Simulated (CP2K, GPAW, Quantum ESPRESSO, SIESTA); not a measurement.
# GPAW on wurtzite SiC, size series (200 atoms): settings against a plane-wave reference

How do the settings of GPAW change the result for wurtzite SiC, size series (200 atoms)? A plane-wave run serves as the yardstick.

Program: GPAW 26.7.0. Level of theory: the method is named at each step. Results are calculated unless marked as measured.

## (1) The structure

The cell holds 200 atoms: 100 Si and 100 C. Its edges and angles: a = 15.380 Å, b = 15.380 Å, c = 10.096 Å, α = 90.0°, β = 90.0°, γ = 120.0°. It derives from SiC (wurtzite), repeated 5×5×2. Wurtzite SiC (a = 3.076 Å, c = 5.048 Å), 5 x 5 x 2 conventional cells; every coordinate displaced by a Gaussian of 0.08 Å. Then every atom was moved at random, 0.03 Å r.m.s. a Cartesian component.

The yardstick, on the same geometry:

* method: Kohn-Sham DFT, PBE, SSSP efficiency 1.3.0 pseudopotentials, plane waves (Quantum ESPRESSO 7.5); sssp-pbe-1.3.0-efficiency, cutoffs 45/360 Ry, Γ point
* r.m.s. force component: 2.614 eV/Å
* longest force: 11 eV/Å
* pressure: 10.52 GPa
* gap (highest filled to lowest empty level): 1.468 eV
* time: 7.2 min on 4 MPI ranks of Arm Neoverse V2, shared host
* CPU time: 29 min

## (2) PBE, LCAO dzp, h 0.2 Å

Method: Kohn-Sham DFT, PBE, PAW, atomic orbitals (dzp).

Contents of run.py:

```python
import numpy as np
from ase.io import read
from gpaw import GPAW, FermiDirac
from ase.parallel import parprint as print

atoms = read("structure.xyz")
atoms.calc = GPAW(
    mode="lcao",
    basis="dzp",
    h=0.2,
    xc="PBE",
    kpts={"size": (1, 1, 1), "gamma": True},
    occupations=FermiDirac(0.05),
    maxiter=200,
    symmetry={"point_group": False},
    txt="gpaw.txt",
)
energy = atoms.get_potential_energy(force_consistent=True)
forces = atoms.get_forces()
print(f"energy {energy:.6f} eV")
print("forces (eV/A)")
for i, (a, f) in enumerate(zip(atoms, forces)):
    print(f"{i:4d} {a.symbol:2s} {f[0]:10.5f} {f[1]:10.5f} {f[2]:10.5f}")
print(f"Fermi level {atoms.calc.get_fermi_level():.4f} eV")
for k in range(len(atoms.calc.get_ibz_k_points())):
    for s in range(atoms.calc.get_number_of_spins()):
        e = atoms.calc.get_eigenvalues(kpt=k, spin=s)
        n = np.searchsorted(e, atoms.calc.get_fermi_level())
        print(f"k {k} spin {s} levels about the Fermi level:", np.round(e[max(n - 6, 0):n], 4).tolist(), "|", np.round(e[n:n + 6], 4).tolist())
```

Contents of structure.xyz:

```xyz
200
Lattice="15.38000 0.00000 0.00000 -7.69000 13.31947 0.00000 0.00000 0.00000 10.09600" Properties=species:S:1:pos:R:3 pbc="T T T"
Si 0.11689 0.02184 0.03978
C -0.04960 1.84461 0.68966
Si -0.06929 1.82570 2.58266
C 0.02776 0.01159 3.10785
Si 15.34862 0.04555 4.96824
C 0.08651 1.83795 5.68415
Si 0.05791 2.00898 7.60390
C 15.35793 0.03077 8.24722
Si -1.38259 2.68401 0.07087
C -1.37828 4.34734 0.68915
Si -1.49378 4.41287 2.55833
C 13.83562 2.63099 3.20588
Si -1.58537 2.81254 5.13896
C -1.69395 4.44764 5.62832
Si -1.67934 4.38370 7.67155
C -1.51393 2.76605 8.33082
Si 12.19557 5.43541 0.03635
C -3.30955 6.95849 0.64534
Si -3.11468 7.07490 2.72592
C 12.22487 5.32632 3.10735
Si -3.02409 5.45739 4.94754
C -2.99103 6.86259 5.76815
Si -3.21696 7.10234 7.43328
C 12.12013 5.40970 8.22551
Si -4.60254 8.05388 10.01604
C -4.40006 9.71762 0.59011
Si -4.75450 9.65142 2.60224
C -4.62154 8.10064 3.27645
Si 10.58767 7.87594 4.99389
C -4.61900 9.90156 5.79934
Si -4.56548 9.94045 7.70507
C -4.51403 8.08678 8.20865
Si 9.07343 10.70859 10.08429
C -6.21936 12.44518 0.76417
Si -6.34702 12.39563 2.68301
C -6.17469 10.69673 3.06343
Si 9.19516 10.63866 4.91504
C -6.21783 12.46436 5.71353
Si -6.17891 12.45291 7.61986
C 9.06513 10.64439 8.06428
Si 3.07892 0.02451 10.03199
C 3.10837 1.86779 0.63262
Si 3.08331 1.84701 2.55611
C 2.96288 0.03077 3.31946
Si 3.27102 0.06793 5.05123
C 3.35538 1.66027 5.75856
Si 3.21888 1.92893 7.61067
C -4.59155 13.17802 8.25055
Si 1.53454 2.62167 10.00615
C 1.63297 4.26210 0.51591
Si 1.50978 4.39343 2.60093
C 1.55507 2.73236 3.07191
Si 1.42296 2.89219 5.04750
C 1.65312 4.47787 5.75947
Si 1.50255 4.31085 7.65832
C 1.67996 2.70332 8.25308
[... 140 atom lines left out ...]
Si 6.16946 10.42209 4.97167
C 6.24636 12.48794 5.67314
Si 6.22859 12.45983 7.54979
C 6.12378 10.62028 8.24086
```

On the command line:

```
> OMP_NUM_THREADS=1 mpirun -np 4 gpaw python run.py > output.txt
```

The log of the run:

```text
energy -1393.785000 eV
forces (eV/A)
   0 Si   -3.68887    0.95440    0.11774
   1 C     4.77311   -2.99179   -0.06703
   2 Si    2.01095   -0.67161   -0.96659
   3 C    -5.16366    1.75697    1.48246
   4 Si    1.56228    0.35946    1.73350
   5 C    -1.93357    1.10808    0.50143
   6 Si   -0.64960   -3.82206   -0.50584
   7 C     1.33546    1.96141    0.00809
   8 Si   -5.26438   -0.30441   -0.59461
   9 C    -2.67726    2.98301    0.10291
  10 Si   -3.80512   -1.57902   -1.70331
  11 C     1.11893    2.09737    0.95975
  12 Si   -0.41003   -5.42766   -2.13763
  13 C     3.20013    2.06287    2.22692
  14 Si    0.22135    4.60368   -1.26611
  15 C     0.42649   -2.39699   -1.59564
  16 Si    2.30215   -5.25638   -2.38564
  17 C     2.71136    6.95946    2.97567
  18 Si    1.05867    1.92239   -3.68492
  19 C     1.39961   -0.47037    0.56292
  20 Si   -3.16704   -8.45289   -1.21034
  21 C    -2.35470    6.57984   -1.60508
  22 Si    1.71096   -0.68093    5.46841
  23 C     1.64672   -1.55149   -0.09704
[...]
192 Si    1.66812    1.49271    5.92799
 193 C     0.41626   -2.36953   -0.23638
 194 Si    0.09275    1.85301    0.05035
 195 C    -0.12280    0.15158   -1.35833
 196 Si    1.36988    4.75109    1.35808
 197 C    -2.06745   -1.81713   -0.00410
 198 Si   -1.57148   -0.60557    0.19874
 199 C    -0.92448    0.07068   -4.76339
Fermi level 9.7732 eV
k 0 spin 0 levels about the Fermi level: [8.514, 8.5222, 8.6672, 8.7103, 8.8852, 9.0072] | [10.5354, 10.7735, 10.8183, 10.8846, 10.9452, 11.0713]
```

gpaw.txt:

```text
Input parameters:
  mode=LCAO(),
  basis={'default': 'dzp'},
  h=0.2,
  kpts=MonkhorstPack(size=(1, 1, 1), gamma=True),
  maxiter=200,
  occupations=Occupations(name='fermi-dirac', width=0.05, fixmagmom=False),
  symmetry=Symmetry(point_group=False),
  xc=XC(name='PBE')
Unit cell  # Å
| periodic |         x |         y |         z |   lengths |     angles |
|----------|-----------|-----------|-----------|-----------|------------|
|      yes | 15.380000 |  0.000000 |  0.000000 | 15.380000 |  90.000000 |
|      yes | -7.690000 | 13.319470 |  0.000000 | 15.379999 |  90.000000 |
|      yes |  0.000000 |  0.000000 | 10.096000 | 10.096000 | 120.000001 |
Number of symmetries: 1
Symmetry operations  # r_c * U_cc + t_c -> r_c
|   | kind |            matrix            |
|---|------|------------------------------|
| 0 |  E   |  1, 0, 0,  0, 1, 0,  0, 0, 1 |
BZ-sampling:
  Number of BZ points: 1
  Number of IBZ points: 1
  Monkhorst-Pack size: [1, 1, 1]
  Monkhorst-Pack shift: [0, 0, 0]
[... lines left out ...]
  MSR1-Mixer
occupation numbers:
  Fermi-Dirac:
    width: 0.0500  # eV
FastPoissonSolver using
    Stencil: 8*3+1=25 point O(h^6) finite-difference Laplacian
xc functional:
  name: PBE with 2 nearest neighbor stencil
interpolation: tri-quintic # 5. degree polynomial
convergence criteria:
- Maximum [total energy] change in last 3 cyles: 0.0005 eV / valence electron
- Maximum integral of absolute [dens]ity change: 0.0001 electrons / valence electron
- Maximum integral of absolute [eigenst]ate change: 4e-08 eV^2 / valence electron
maximum number of iterations: 200
SCF iterations
|iter     |      energy | eigst |  dens |
|---------|-------------|-------|-------|
|iter:   1|-1520.863409 |      c|       |
|iter:   2|-1489.772577 |      c| -0.61 |
|iter:   3|-1393.484189 |      c| -0.66 |
|iter:   4|-1396.395782 |      c| -1.35 |
|iter:   5|-1394.502833 |      c| -1.63 |
|iter:   6|-1393.856011 |      c| -1.78 |
|iter:   7|-1393.788985 |      c| -2.50 |
|iter:   8|-1393.787060c|      c| -2.98 |
|iter:   9|-1393.785293c|      c| -3.26 |
|iter:  10|-1393.785042c|      c| -3.57 |
|iter:  11|-1393.785000c|      c| -4.04c|
Converged in 11 steps
Energy contributions relative to reference atoms: (reference = -891397.236570)
Energy contributions:
  Kinetic:        1842.102431
  Coulomb:       -1483.265994
  Zero:             10.824483
  External:          0.000000
  Xc:            -1763.445919
  Entropy:          -0.000001
  Spinorbit:         0.000000
  ----------------------------
  Free energy:   -1393.785000
  Extrapolated:  -1393.785000
dipole moment: (15.633102, -194.066892, 25.315794)  # |e|*Ang
Fermi level: 9.773
Eigenvalues  # (at kpt = [0.000, 0.000, 0.000])
| band index |      eig [eV] | occ [0-2] |
|------------|---------------|-----------|
|          0 |        -7.630 |     2.000 |
|        ... |               |           |
|        392 |         8.361 |     2.000 |
|        393 |         8.454 |     2.000 |
[...]
|        407 |        11.149 |     0.000 |
|        ... |               |           |
|        483 |        13.917 |     0.000 |
Gap: 1.528 eV
Transition (v -> c):
  (s=0, k=0, n=399, [0.00, 0.00, 0.00]) -> (s=0, k=0, n=400, [0.00, 0.00, 0.00])
No difference between direct/indirect transitions
```

Banners, paths, timers and routine set-up lines are dropped from the logs unmarked, and long logs keep their key lines alone; longer cuts are marked.

Numbers from this run, and their distance from the reference:

* r.m.s. force component: 2.724 eV/Å
* r.m.s. difference of force components: 124.2 meV/Å
* longest difference of force vectors: 485.2 meV/Å
* force difference over r.m.s. force: 4.75 %
* slope of forces against the reference's: 1.042
* correlation of force components: 0.9998
* gap (highest filled to lowest empty level): 1.528 eV
* gap difference: 0.0606 eV

Length of the force difference by element (eV/Å):

| element | atoms | mean | most |
| --- | --- | --- | --- |
| C | 100 | 0.20 | 0.47 |
| Si | 100 | 0.19 | 0.49 |

Levels nearest the highest filled one (eV from it): -0.49, -0.48, -0.34, -0.30, -0.12, 0.00, 1.53, 1.77, 1.81, 1.88, 1.94, 2.06.

The surroundings of Si127, which bears the longest force, nearest first, numbered as they follow in the input and with coordinates relative to it.

| atom | x | y | z | distance (Å) | bonds | Fx | Fy | Fz (eV/Å) |
| --- | --- | --- | --- | --- | --- | --- | --- | --- |
| Si127 | 0.00 | 0.00 | 0.00 | 0.00 | 4 | -0.15 | 11.14 | -2.22 |
| C128 | 0.03 | -1.51 | 0.55 | 1.61 | 4 | -4.64 | -4.00 | 4.09 |
| C126 | -0.01 | 0.31 | -1.84 | 1.86 | 4 | -2.46 | -2.25 | -0.43 |
| C136 | -1.53 | 1.03 | 0.60 | 1.94 | 4 | -0.81 | -0.26 | 1.45 |
| C176 | 1.55 | 1.16 | 0.55 | 2.01 | 4 | -1.62 | -3.87 | 3.50 |
| Si159 | 1.33 | -2.33 | 0.00 | 2.68 | 4 | 7.55 | -5.53 | -3.40 |
| Si121 | 0.01 | -1.54 | 2.38 | 2.84 | 4 | -0.36 | -0.62 | 4.69 |
| Si119 | -1.47 | -2.47 | 0.03 | 2.88 | 4 | -3.63 | 2.40 | -2.30 |
| Si125 | -0.12 | -1.47 | -2.52 | 2.92 | 4 | 0.35 | -0.81 | -1.30 |

Atoms are counted from 1 here, from 0 in the log.

Forces lie 4.8 % from the reference's.

## (3) PBE, LCAO szp(dzp), h 0.2 Å

Method: Kohn-Sham DFT, PBE, PAW, atomic orbitals (szp(dzp)).

run.py, as its differences from that of step 2:

```diff
@@ -8,3 +8,3 @@
     mode="lcao",
-    basis="dzp",
+    basis="szp(dzp)",
     h=0.2,
```

structure.xyz is that of step 2.

On the command line:

```
> OMP_NUM_THREADS=1 mpirun -np 2 gpaw python run.py > output.txt
```

The log of the run:

```text
energy -1356.654727 eV
forces (eV/A)
   0 Si   -3.78724    0.92610    0.14826
   1 C     4.75130   -2.95451   -0.08958
   2 Si    2.05920   -0.60919   -0.95104
   3 C    -5.15145    1.70429    1.36427
   4 Si    1.60081    0.36641    1.82111
   5 C    -1.97033    1.11682    0.48385
   6 Si   -0.66315   -4.02633   -0.54507
   7 C     1.35068    2.08885    0.03345
   8 Si   -5.39804   -0.35306   -0.49234
   9 C    -2.77059    3.01511    0.03959
  10 Si   -3.92516   -1.58279   -1.75600
  11 C     1.14109    2.07580    1.01368
[...]
195 C    -0.13076    0.09182   -1.36162
 196 Si    1.32848    4.98190    1.44462
 197 C    -2.05881   -2.01941   -0.11844
 198 Si   -1.58771   -0.64621    0.15386
 199 C    -0.96997    0.02961   -4.79175
Fermi level 9.7482 eV
k 0 spin 0 levels about the Fermi level: [8.3716, 8.3798, 8.5288, 8.5546, 8.7513, 8.876] | [10.6186, 10.7932, 10.8604, 10.8821, 10.955, 11.0952]
```

gpaw.txt:

```text
Input parameters:
  mode=LCAO(),
  basis={'default': 'szp(dzp)'},
  h=0.2,
  kpts=MonkhorstPack(size=(1, 1, 1), gamma=True),
  maxiter=200,
  occupations=Occupations(name='fermi-dirac', width=0.05, fixmagmom=False),
  symmetry=Symmetry(point_group=False),
  xc=XC(name='PBE')
[... lines left out ...]
  Fermi-Dirac:
[... lines left out ...]
convergence criteria:
- Maximum [total energy] change in last 3 cyles: 0.0005 eV / valence electron
[... lines left out ...]
Converged in 11 steps
[... lines left out ...]
  Free energy:   -1356.654727
[... lines left out ...]
Fermi level: 9.748
[... lines left out ...]
|          0 |        -7.780 |     2.000 |
|        ... |               |           |
|        392 |         8.217 |     2.000 |
|        393 |         8.315 |     2.000 |
[...]
|        407 |        11.174 |     0.000 |
|        ... |               |           |
|        483 |        14.039 |     0.000 |
Gap: 1.743 eV
Transition (v -> c):
  (s=0, k=0, n=399, [0.00, 0.00, 0.00]) -> (s=0, k=0, n=400, [0.00, 0.00, 0.00])
No difference between direct/indirect transitions
```

Against the reference:

```yaml
r_m_s_force_component: 2.772 eV/Å
r_m_s_difference_of_force_components: 188.2 meV/Å
longest_difference_of_force_vectors: 690.5 meV/Å
force_difference_over_r_m_s_force: 7.198 %
slope_of_forces_against_the_reference_s: 1.06
correlation_of_force_components: 0.9993
spacing_of_highest_filled_and_lowest_empty_level: 1.743 eV
gap_difference: 0.275 eV
```

This is a coarse setting, run to see what it loses.

Against the first run (4.8 %), the force difference from the reference is 7.2 %, with 1800 basis functions against 2600: the smaller basis costs accuracy.

## (4) The ladder

Differences are against the plane-wave reference, forces as r.m.s. over components; share is that over the reference's r.m.s. force, slope the least-squares factor from reference forces to these. Total energies of different programs have different zeros and aren't compared.

| run | Δ force, r.m.s. (meV/Å) | share (%) | slope | Δ gap (eV) | cores | CPU time | memory (GiB) |
| --- | --- | --- | --- | --- | --- | --- | --- |
| reference | - | - | - | - | 4 | 29 min | 8.1 |
| GPAW PBE, LCAO dzp, h 0.2 Å | 124 | 4.75 | 1.042 | 0.0606 | 4 | - | - |
| GPAW PBE, LCAO szp(dzp), h 0.2 Å (coarse) | 188 | 7.20 | 1.060 | 0.275 | 2 | - | - |

Rows marked coarse were listed beforehand as settings not expected to be converged; some can still land near the reference.

CPU time is summed over cores on a shared host, where runs went side by side, so it is rough. Memory under MPI is the largest rank's times the ranks.

A second geometry, displaced anew (every atom was moved at random, 0.04 Å r.m.s. a Cartesian component), gives an energy difference that all programs can be tested on. The reference puts it at 10.41 meV/atom.

| run | energy less the first geometry's (meV/atom) | error (meV/atom) | force share at the second geometry (%) |
| --- | --- | --- | --- |
| GPAW PBE, LCAO dzp, h 0.2 Å | 10.71 | 0.302 | 4.67 |
| GPAW PBE, LCAO szp(dzp), h 0.2 Å | 10.59 | 0.175 | 7.08 |

## (5) Results

- nearest in forces: GPAW PBE, LCAO dzp, h 0.2 Å, 4.8 %

What this shows: The PBE run in local orbitals, coarse settings apart, differs by 4.8 % (GPAW PBE, LCAO dzp, h 0.2 Å); basis, grid and potentials can all enter. Runs with settings chosen to be coarse differ by 7.2 % (GPAW PBE, LCAO szp(dzp), h 0.2 Å), their programs' other errors included. At the same functional, gaps differ from the reference's 1.47 eV by between +0.06 and +0.28 eV. These are spacings on the run's k-points, which needn't hold the band edges. The energy difference between the two geometries, 10.4 meV/atom in the reference, is met best by GPAW PBE, LCAO szp(dzp), h 0.2 Å (coarse) (+0.175) and worst by GPAW PBE, LCAO dzp, h 0.2 Å (+0.302). The reference's stress is far from hydrostatic: its diagonal is 8.3, 13.2, 10.1 GPa, compression counted positive. The reference's pressure of 11 GPa belongs to a cell and atoms that aren't relaxed at this level. The electronic-structure runs sample only Γ, in a cell whose shortest periodic width is 10 Å.

[Also dropped from logs without a mark: logging warnings of Python, and SIESTA's first energy breakdown and zero terms.]

[Logs are printed without paths, hosts, clocks, repeated set-up lines and the standing remarks that a program may print on its own settings, such as how far it seeks lower states.]

[Hosts, paths, dates, database ids (printed as entryN), source tags and the programs' standing remarks are cut or masked in the printed files.]
